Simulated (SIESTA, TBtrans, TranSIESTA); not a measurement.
# Green-function transport: CO in line between two K chains (relaxed at zero bias, lead layers held), part 2 of 4

Aim: the current through CO in line between two K chains (relaxed at zero bias, lead layers held) as the bias grows, with the potential solved under bias. The current runs along the third cell vector; the first and last atoms are layers of the leads.

SIESTA 5.4.2, TranSIESTA 5.4.2 and TBtrans 5.4.2; PBEsol, numerical atomic orbitals (SZP), PseudoDojo norm-conserving files converted to PSML; Green functions with half-infinite leads (the session's first sound run).

So far. Step 2 (Relaxation with the leads held): The path lists 30 of the run's 37 geometries, picked evenly, with step numbers rebuilt afterwards that can be off by one. From the first geometry to the last the energy changes by -0.276 eV. Step 3 (Bulk run of the lead): SIESTA lists orbital radii in bohr. The longest on the lead's atoms, 10.01 bohr, is 5.30 Å, so two such orbitals overlap up to 10.60 Å; the nearest atoms of layers two apart are 12.30 Å apart.

### Step 4. Self-consistent junction, 0 V

This step: PBEsol, numerical atomic orbitals (SZP), PseudoDojo norm-conserving files converted to PSML; open system by non-equilibrium Green functions (TranSIESTA 5.4.2).

System of this step: CO in line between two K chains as built, then relaxed. The cell holds 10 atoms: 8 K, 1 C and 1 O. Its edges and angles: a = 9.000 Å, b = 9.000 Å, c = 34.819 Å, α = 90.0°, β = 90.0°, γ = 90.0°. Regions: left electrode layer, 2 atoms (2 K); scattering region, 6 atoms (4 K, 1 C and 1 O); right electrode layer, 2 atoms (2 K). Vacuum lies along a and b. The structure's axis is c.

Now the junction itself. A periodic cycle gives a start, then the density is found from Green functions with open boundaries, summed on a complex contour that starts below the deepest valence shell.

File DEV.fdf:

```
SystemLabel DEV
NumberOfAtoms 10
NumberOfSpecies 3
%block ChemicalSpeciesLabel
  1 19 K
  2 6 C
  3 8 O
%endblock ChemicalSpeciesLabel
LatticeConstant 1.0 Ang
%block LatticeVectors
  9.000000 0.000000 0.000000
  0.000000 9.000000 0.000000
  0.000000 0.000000 34.818500
%endblock LatticeVectors
AtomicCoordinatesFormat Ang
%block AtomicCoordinatesAndAtomicSpecies
  4.500000 4.500000 2.050000 1
  4.500000 4.500000 6.150000 1
  4.500000 4.500000 10.147318 1
  4.500000 4.500000 14.060445 1
  4.500000 4.500001 16.872619 2
  4.500001 4.499999 18.056009 3
  4.500000 4.500000 20.763080 1
  4.500000 4.500000 24.649901 1
  4.500000 4.500000 28.668500 1
  4.500000 4.500000 32.768500 1
%endblock AtomicCoordinatesAndAtomicSpecies
XC.Functional GGA
XC.Authors PBEsol
PAO.BasisSize SZP
PAO.EnergyShift 0.01 Ry
PAO.SplitNorm 0.15
Mesh.Cutoff 300 Ry
ElectronicTemperature 300 K
Spin non-polarized
MaxSCFIterations 200
SCF.MustConverge true
SCF.DM.Tolerance 0.002
SCF.H.Tolerance 0.03 eV
TS.SCF.DM.Tolerance 0.0001
TS.SCF.H.Tolerance 2.205e-04 Ry
SCF.Mixer.Method Pulay
SCF.Mixer.Weight 0.1
SCF.Mixer.History 10
WriteMullikenPop 1
%block kgrid.MonkhorstPack
  1 0 0 0.0
  0 1 0 0.0
  0 0 5 0.0
%endblock kgrid.MonkhorstPack
%block TS.Elecs
  Left
  Right
%endblock TS.Elecs
%block TS.Elec.Left
  HS ELEC.TSHS
  DM-init bulk
  chemical-potential Left
  semi-inf-direction -A3
  electrode-position 1
  bulk true
  Eta 0.0001 eV
  Out-of-core true
  tbt.Out-of-core false
%endblock TS.Elec.Left
%block TS.Elec.Right
  HS ELEC.TSHS
  DM-init bulk
  chemical-potential Right
  semi-inf-direction +A3
  electrode-position end -1
  bulk true
  Eta 0.0001 eV
  Out-of-core true
  tbt.Out-of-core false
%endblock TS.Elec.Right
%block TS.ChemPots
  Left
  Right
%endblock TS.ChemPots
%block TS.ChemPot.Left
  mu V/2
  contour.eq
    begin
      C-Left
      T-Left
    end
%endblock TS.ChemPot.Left
%block TS.Contour.C-Left
  part circle
  from -60.0 eV + V/2 to -10 kT + V/2
  points 40
  method g-legendre
%endblock TS.Contour.C-Left
%block TS.Contour.T-Left
  part tail
  from prev to inf
  points 10
  method g-fermi
%endblock TS.Contour.T-Left
%block TS.ChemPot.Right
  mu -V/2
  contour.eq
    begin
      C-Right
      T-Right
    end
%endblock TS.ChemPot.Right
%block TS.Contour.C-Right
  part circle
  from -60.0 eV - V/2 to -10 kT - V/2
  points 40
  method g-legendre
%endblock TS.Contour.C-Right
%block TS.Contour.T-Right
  part tail
  from prev to inf
  points 10
  method g-fermi
%endblock TS.Contour.T-Right
TS.Elecs.Neglect.Principal true
TS.Contours.Eq.Pole 2.5 eV
%block TS.Contours.nEq
  neq
%endblock TS.Contours.nEq
%block TS.Contour.nEq.neq
  part line
  from -|V|/2 - 5 kT to |V|/2 + 5 kT
  delta 0.02 eV
  method mid-rule
%endblock TS.Contour.nEq.neq
SaveElectrostaticPotential true
DM.UseSaveDM true
SolutionMethod transiesta
TS.Voltage 0 eV
TS.SCF.dQ.Converge false
TS.Contours.nEq.Eta 0.005 eV
```

Command:

```console
$ OMP_NUM_THREADS=1 mpirun -n 4 siesta DEV.fdf > main.scf0.out
```

Output:

```text
[set-up: chosen lines alone; mixer, timer, moment and ruler lines and repeats of a warning are left out throughout]
                           *  WELCOME TO SIESTA  *
reinit: Reading from file DEV.fdf
reinit: System Label: DEV
Semicore shell(s) with  8 electrons included in the valence for K
# WARNING: This information might be incomplete!
siesta: System type = bulk
initatomlists: Number of atoms, orbitals, and projectors:     10    82   165
redata: Spin configuration                          = none
redata: Mesh Cutoff                                 =   300.0000 Ry
redata: Max. number of SCF Iter                     =      200
Total number of electrons:    82.000000
siesta: k-grid: Number of k-points = 3
ts: Voltage                                         =    0.0000 Volts
ts: Electronic temperature                          =  300.000000 K
ts: Solution method                                 =    BTD
ts:           >> Electrodes <<
ts: >> Left
ts:   Semi-infinite direction for electrode         = negative wrt. E3
ts:   Chemical shift                                =    0.000000 eV
ts:   Electronic temperature                        =  300.000000 K
ts:   Bulk H, S in electrode region                 =    T
ts: >> Right
ts:   Semi-infinite direction for electrode         = positive wrt. E3
ts:   Chemical shift                                =    0.000000 eV
ts:   Electronic temperature                        =  300.000000 K
ts:   Bulk H, S in electrode region                 =    T
ts:            >> Residual contour <<
ts:    Number of poles                              =   16
ts:          >> Equilibrium contour <<
 Left principal cell is perfect!
 Right principal cell is perfect!
Attempting to read DM, EDM from TSDE file... Failed...
Attempting to read DM from file... Failed...
transiesta: Initialization run using siesta
InitMesh: MESH = 96 x 96 x 384 = 3538944
InitMesh: Mesh cutoff (required, used) =   300.000   314.456 Ry
[...]
iscf     Eharris(eV)        E_KS(eV)     FreeEng(eV)     dDmax    Ef(eV) dHmax(eV)
   scf:    1    -7094.005126    -7113.228260    -7113.303525  0.803612 -2.301506 22.788185
   scf:    2    -7082.337363    -7116.666380    -7116.667085  0.759093 -1.689996 22.095701
   scf:    3    -7126.749492    -7122.718103    -7122.718844  0.184265 -2.015060 13.626961
   scf:    4    -7125.220544    -7124.140369    -7124.141294  0.135591 -2.115180  9.596231
   scf:    5    -7013.771272    -7093.676648    -7093.775470  1.037033 -2.545247 38.472934
   scf:    6    -7101.944236    -7123.686331    -7123.687572  1.023701 -2.077493 11.857850
   scf:    7    -7123.793870    -7123.741755    -7123.743136  0.025096 -2.096780 11.757480
   scf:    8    -7123.531629    -7123.640238    -7123.641633  0.018916 -2.139719 12.123629
   scf:    9    -7124.010015    -7123.827762    -7123.829206  0.020179 -2.159533 11.451524
   scf:   10    -7124.183527    -7124.007609    -7124.009118  0.024119 -2.163775 10.766461
   scf:   11    -7126.714025    -7125.672443    -7125.716643  0.095716 -2.300686  4.527399
   scf:   12    -7126.206020    -7126.076097    -7126.141096  0.078905 -2.321721  1.017936
   scf:   13    -7126.031107    -7126.074830    -7126.147008  0.035274 -2.288375  0.485001
   scf:   14    -7117.367231    -7123.202405    -7123.203431  0.209497 -2.179784 13.674120
   scf:   15    -7124.128992    -7123.673714    -7123.674924  0.044281 -2.186050 11.963084
   scf:   16    -7124.039799    -7123.859924    -7123.861122  0.020836 -2.198317 11.352914
   scf:   17    -7124.560018    -7124.217101    -7124.218470  0.044639 -2.205680  9.799990
   scf:   18    -7126.201335    -7125.331241    -7125.363564  0.061468 -2.312933  5.951280
   scf:   19    -7125.445020    -7125.388694    -7125.422925  0.005233 -2.315325  5.724499
   scf:   20    -7125.718135    -7126.063610    -7126.137429  0.151877 -2.353489  1.036119
   scf:   21    -7117.137223    -7122.904790    -7123.002839  0.244951 -2.390780 11.788918
   scf:   22    -7118.074943    -7124.780280    -7124.794829  0.441955 -2.283475  7.824140
   scf:   23    -7090.128725    -7116.481141    -7116.571550  0.642151 -2.429795 20.557967
   scf:   24    -7114.411117    -7115.459049    -7115.546471  0.024462 -2.437945 21.634579
[... further lines left out ...]
ts-q:    45.998    17.732     0.178    17.732     0.162  0.698E-01
ts-scf:    9    -8711.514799    -8711.975754    -8711.975754  0.126081 -2.349864  1.129220
ts-q:    46.114    17.732     0.179    17.732     0.162  0.187E+00
ts-scf:   10    -8712.052644    -8712.074802    -8712.074802  0.041831 -2.349864  2.948487
ts-q:    46.004    17.732     0.179    17.732     0.162  0.773E-01
ts-scf:   11    -8711.858842    -8711.996056    -8711.996056  0.039495 -2.349864  1.220276
ts-q:    45.936    17.732     0.179    17.732     0.162  0.973E-02
ts-scf:   12    -8711.733792    -8711.882492    -8711.882492  0.024525 -2.349864  0.149944
ts-q:    45.939    17.732     0.179    17.732     0.162  0.119E-01
ts-scf:   13    -8711.889474    -8711.885845    -8711.885845  0.000826 -2.349864  0.187858
ts-q:    45.929    17.732     0.178    17.732     0.162  0.221E-02
ts-scf:   14    -8711.842194    -8711.865093    -8711.865093  0.003425 -2.349864  0.037705
ts-q:    45.929    17.732     0.178    17.732     0.162  0.181E-02
ts-scf:   15    -8711.863278    -8711.864220    -8711.864220  0.000162 -2.349864  0.031110
ts-q:    45.928    17.732     0.178    17.732     0.162  0.606E-03
ts-scf:   16    -8711.858781    -8711.861610    -8711.861610  0.000470 -2.349864  0.011279
ts-q:    45.927    17.732     0.178    17.732     0.162 -0.342E-04
ts-scf:   17    -8711.858753    -8711.860239    -8711.860239  0.000242 -2.349864  0.000877
ts-q:    45.926    17.732     0.178    17.732     0.162 -0.467E-03
ts-scf:   18    -8711.858301    -8711.859309    -8711.859309  0.000164 -2.349864  0.006167
ts-q:    45.927    17.732     0.178    17.732     0.162  0.684E-04
ts-scf:   19    -8711.861700    -8711.860458    -8711.860458  0.000202 -2.349864  0.002531
ts-q:    45.927    17.732     0.178    17.732     0.162 -0.902E-04
ts-scf:   20    -8711.859739    -8711.860113    -8711.860113  0.000060 -2.349864  0.000031
SCF Convergence by DM+H criterion
max |DM_out - DM_in|         :     0.0000596012
max |H_out - H_in|      (eV) :     0.0000307177
     Q(TS) - Q(dev)          :    -0.0000901729
SCF cycle converged after 20 iterations
[...]
siesta: E_KS(eV) =            -7126.3617
[...]
Max    5.505599    constrained
[...]
Max    5.505599    constrained
[...]
transiesta: Charge distribution, target =     82.00000
Total charge                  [Q]  :     81.99991
Device                        [D]  :     45.92686
Left                          [E1] :    17.73236
Left                 / device [C1] :     0.17847
Right                         [E2] :    17.73236
Right                / device [C2] :     0.16222
Other                         [O]  :      0.26764
Excess charge                [dQ]  : -9.01729E-05
[...]
siesta: Final energy (eV):
siesta:  Band Struct. =   -1588.829799
siesta:       Kinetic =    2632.563890
siesta:       Hartree =    4307.670116
siesta:         Edftu =       0.000000
siesta:       Eso     =       0.000000
siesta:    Ext. field =       0.000000
siesta:         Exch. =   -1417.129945
siesta:         Corr. =    -115.874165
siesta:     Bulk bias =       0.000000
siesta:   Exch.-corr. =   -1533.004110
siesta:  Ion-electron =  -11387.238606
siesta:       Ion-ion =   -1146.353013
siesta:       Ekinion =       0.000000
siesta: D3 dispersion =       0.000000
siesta:         Total =   -7126.361723
ts:         E-dN  =       0.000000
ts:     Band Stru =    -867.954837
ts:       Kinetic =    1512.920089
ts:      Ion-elec =  -11853.093195
ts:         Total =   -8711.860113
siesta:         Fermi =      -2.349864
siesta: Atomic forces (eV/Ang):
siesta:      1    0.000000   -0.000000   -0.065000
siesta:      2   -0.000000    0.000000    0.192950
siesta:      3    0.000000   -0.000000   -0.190995
siesta:      4    0.000000   -0.000000    0.059208
siesta:      5   -0.000005    0.000012   -5.487369
siesta:      6    0.000005   -0.000010    5.505599
siesta:      7    0.000000   -0.000000   -0.047765
siesta:      8   -0.000000    0.000000    0.142117
siesta:      9    0.000000   -0.000000   -0.167758
siesta:     10   -0.000000    0.000000    0.057201
siesta: ----------------------------------------
siesta:    Tot   -0.000000    0.000001   -0.001812
[...]
WARNING: BASIS_ENTHALPY and BASIS_HARRIS_ENTHALPY files are deprecated. They will be removed in future releases.
[...]
Mulliken Atomic Populations:
Atom #   charge [q] valence [e]  Species
     1     0.000778    8.999222  K
     2     0.043809    8.956191  K
     3    -0.039335    9.039335  K
     4     0.076161    8.923839  K
     5     0.078931    3.921069  C
     6    -0.257668    6.257668  O
     7     0.065992    8.934008  K
     8    -0.021286    9.021286  K
     9     0.051903    8.948097  K
    10     0.000806    8.999194  K
--------------------
 Total     0.000090
dhscf: Vacuum level (max, mean) =   -0.024788   -0.235062 eV
[...]
Job completed
Job completed
```

The job ended after 61 s (4 MPI ranks of Arm Neoverse V2, shared host; peak memory 1.3 GiB).

Numbers from this step:

```
orbitals                         : 82
excess charge of the open region : -9.02e-5 e
```

The open region is not held to a fixed charge; it ends 9.0e-5 electron under neutrality, which is small. The largest force on an atom between the electrode layers and over 3 Å from them is 5.5 eV/Å.

### Step 5. T(E) at 0 V

This step: PBEsol, numerical atomic orbitals (SZP), PseudoDojo norm-conserving files converted to PSML; open system by non-equilibrium Green functions (TBtrans 5.4.2).

T(E) comes from the Green function of the saved Hamiltonian with both leads attached, energy by energy.

File TBT.fdf:

```
TS.Voltage 0 eV
%block TBT.k
  1 0 0 0.0
  0 1 0 0.0
  0 0 1 0.0
%endblock TBT.k
%block TBT.Contour.line
  from -2.0125 eV to 2.0125 eV
  delta 0.025 eV
  method mid-rule
%endblock TBT.Contour.line
TBT.T.Bulk true
TBT.DOS.Gf true
TBT.T.Eig 3
TBT.Elecs.Eta 0.0001 eV
TBT.DOS.A true
TBT.Current.Orb true
%include DEV.fdf
```

Command:

```console
$ OMP_NUM_THREADS=1 mpirun -n 4 tbtrans TBT.fdf > main.tbt0.out
```

Output:

```text
[set-up: chosen lines alone; mixer, timer, moment and ruler lines and repeats of a warning are left out throughout]
                           *  WELCOME TO TBtrans  *
reinit: Reading from file TBT.fdf
reinit: System Label: DEV
tbt: Number of transport k-points = 1
tbt: Electronic temperature (reference)             =  300.0000 K
tbt: No applied bias
tbt:           >> Electrodes <<
tbt: >> Left
tbt:   Chemical shift                               =    0.000000 eV
tbt:   Electronic temperature                       =  300.000000 K
tbt:   Electrode self-energy imaginary Eta          =  0.1000E-03 eV
tbt: >> Right
tbt:   Chemical shift                               =    0.000000 eV
tbt:   Electronic temperature                       =  300.000000 K
tbt:   Electrode self-energy imaginary Eta          =  0.1000E-03 eV
ts:              >> TBtrans contour <<
 Left principal cell is perfect!
 Right principal cell is perfect!
Region (6): [A]-device
  [ 3 -- 8 ]
  [ 1 -- 2 ]
  [ 3 -- 4 ]
  [ 9 -- 10 ]
  [ 7 -- 8 ]
Region (3): [TRI] device region
tbt: [memory] sum of electrode and sparse: 176.250 kB
tbt: Estimated file size of DEV.TBT.nc: 1.481 MB
[...]
Currents (ensure entire Fermi function window):
Left -> Right, V [V] / I [A]:  0.00000     V /  0.00000     A
Left -> Right, V [V] / P [W]:  0.00000     V /  0.00000     W
```

It took 0.67 s on 4 MPI ranks; peak memory 0.19 GiB.

This step gave:

* transmission at the Fermi level: 0.005052
* open channels of the lead: 0.9996
* conductance: 0.005078 G₀
* thermopower: 10.93 μV/K

One spin; set to 0 where a lead has no channel. Table of transmission by energy, zero at the Fermi level:

```csv
energy (eV),transmission
-2.000,0
-1.800,0
-1.600,0
-1.400,0
-1.200,0
-1.000,0
-0.800,0
-0.600,4.5e-4
-0.400,0.00565
-0.200,0.00688
0.000,0.00505
0.200,0.00397
0.400,0.00347
0.600,0.00322
0.800,0.00296
1.000,0.00253
1.200,0.00183
1.400,9.3e-4
1.600,0.156
1.800,0.388
1.825,0.389
2.000,0.353
```

Mulliken DOS an atom, one spin over height of the atomic layer and energy from the Fermi level.

log10 of the mean of each cell in states/eV; the least values stand at a floor. Values, 12 rows by 6 columns:
```
 0.3  0.0 -1.1 -1.5  0.2  0.1
 0.0 -0.5 -1.7 -2.0  0.0  0.2
-0.6 -0.6 -2.1 -2.4 -0.7 -0.6
-0.8 -0.5 -2.1 -2.4 -0.6 -0.7
-1.1 -0.5 -2.2 -2.5 -0.5 -0.9
-0.9 -0.3 -0.3 -0.7 -0.3 -1.0
-0.2 -0.2 -2.1 -2.4 -0.2 -0.3
-0.1 -0.4 -2.4 -2.6 -0.3 -0.1
-4.3 -4.9 -5.2 -5.3 -4.7 -4.2
-4.6 -5.3 -5.3 -5.3 -5.3 -4.6
-4.6 -5.3 -5.3 -5.3 -5.3 -4.7
-4.7 -5.3 -5.3 -5.3 -5.3 -4.7
```
Columns: height of the atomic layer (Å) from 10.1 to 24.6 (not evenly spaced); rows upwards: energy from the Fermi level (eV) from -2 to 2.

One spin. The open channels of the lead by energy, zero at the Fermi level:

```csv
energy (eV),open channels of the lead
-0.700,2.0e-7
-0.600,0.999
-0.500,0.999
-0.400,0.999
-0.300,0.999
-0.200,0.999
-0.100,1.000
0.000,1.000
0.100,1.000
0.200,1.000
0.300,1.000
0.400,1.000
0.500,1.000
0.600,1.000
0.700,1.000
0.800,1.000
0.900,1.000
1.000,1.000
1.100,1.000
1.200,1.000
1.300,1.000
1.400,1.000
1.500,1.000
1.600,2.00
1.700,2.00
1.800,2.00
1.900,2.00
2.000,2.00
```

The density of states, device has structure finer than the step of the table below, so its rows give means over 0.1 eV, whole bins alone (the curve runs from -2 to 2 eV). Peaks (eV: height): -0.40: 3.60, 0.05: 8.31, 1.62: 8.71.

One spin; device region. Density of states, device against energy, zero at the Fermi level; means over each step:

```csv
energy (eV),"density of states, device (states/eV)"
-0.8,1.3e-4
-0.7,0.00102
-0.6,1.52
-0.5,3.06
-0.4,3.56
-0.3,3.23
-0.2,2.55
-0.1,1.94
0.0,2.38
0.1,2.09
0.2,1.04
0.3,0.941
0.4,0.896
0.5,0.885
0.6,0.898
0.7,0.922
0.8,0.949
0.9,0.971
1.0,0.978
1.1,0.966
1.2,0.926
1.3,0.852
1.4,0.734
1.5,1.13
1.6,7.86
1.7,8.12
1.8,6.57
1.9,5.07
```

Eigenchannel transmission against energy, zero at the Fermi level:

```csv
energy (eV),channel 1,channel 2,channel 3
-2.000,4.5e-12,1.3e-18,1.1e-18
-1.900,4.5e-12,1.3e-18,6.5e-19
-1.800,4.4e-12,1.7e-18,1.5e-18
-1.700,4.3e-12,1.3e-18,4.3e-19
-1.600,4.2e-12,1.3e-18,8.7e-19
-1.500,4.2e-12,1.7e-18,1.3e-18
-1.400,4.1e-12,7.2e-18,4.3e-19
-1.300,4.0e-12,1.6e-17,2.4e-18
-1.200,3.9e-12,6.6e-17,8.7e-19
-1.100,3.9e-12,2.7e-16,7.4e-18
-1.000,3.8e-12,1.4e-15,6.5e-19
-0.900,3.9e-12,9.9e-15,1.5e-18
-0.800,4.4e-12,1.1e-13,1.3e-18
-0.700,1.4e-11,1.7e-12,8.7e-19
-0.600,4.5e-4,3.6e-12,1.1e-18
-0.500,0.00261,3.6e-12,3.9e-18
-0.400,0.00565,3.5e-12,1.1e-18
-0.300,0.00720,3.4e-12,7.8e-18
-0.200,0.00688,3.3e-12,9.8e-18
-0.100,0.00593,3.1e-12,2.8e-18
0.000,0.00505,3.0e-12,1.4e-17
0.100,0.00441,3.0e-12,9.8e-18
0.200,0.00397,2.9e-12,3.3e-18
0.300,0.00367,2.8e-12,3.7e-18
0.400,0.00347,2.7e-12,1.5e-18
0.500,0.00333,2.7e-12,1.5e-18
0.600,0.00322,2.6e-12,3.5e-18
0.700,0.00310,2.6e-12,1.0e-17
0.800,0.00296,2.6e-12,4.0e-17
0.900,0.00277,2.5e-12,1.9e-16
1.000,0.00253,2.5e-12,1.0e-15
1.100,0.00221,2.5e-12,6.3e-15
1.200,0.00183,2.5e-12,5.0e-14
1.300,0.00140,2.5e-12,5.4e-13
1.400,9.3e-4,1.1e-11,1.1e-11
1.500,4.5e-4,1.7e-9,1.7e-9
1.600,0.0779,0.0779,3.0e-9
1.700,0.168,0.168,1.0e-10
1.800,0.194,0.194,1.1e-10
1.900,0.189,0.189,3.4e-10
2.000,0.176,0.176,2.9e-7
```

The conductance is 0.00508 G0. At the Fermi level one eigenchannel carries it, with T = 0.0051. The thermopower is positive, since T(E) falls through the Fermi level. By hand: With G0 = 2e²/h = 77.48 µS, G = 0.00508 × 77.48 µS = 0.393 µS, a resistance of 2.54 MΩ. Mott's formula S = −(π²k²T/3e) d ln T/dE has the factor 7.33 µV/K × eV at 300 K; T(−0.05 eV) = 0.005462 and T(+0.05 eV) = 0.004701 give a slope of -1.50 per eV and S ≈ 11.0 µV/K, against 10.9 from the full integral.

(Part 2 of 4 ends here.)

[Logs are printed without paths, hosts, clocks, repeated set-up lines and the standing remarks that a program may print on its own settings, such as how far it seeks lower states.]

[Hosts, paths, dates, database ids (printed as entryN), source tags and the programs' standing remarks are cut or masked in the printed files.]

[The hand estimate by Mott's formula is printed only where it lies within 25 % of the full integral.]
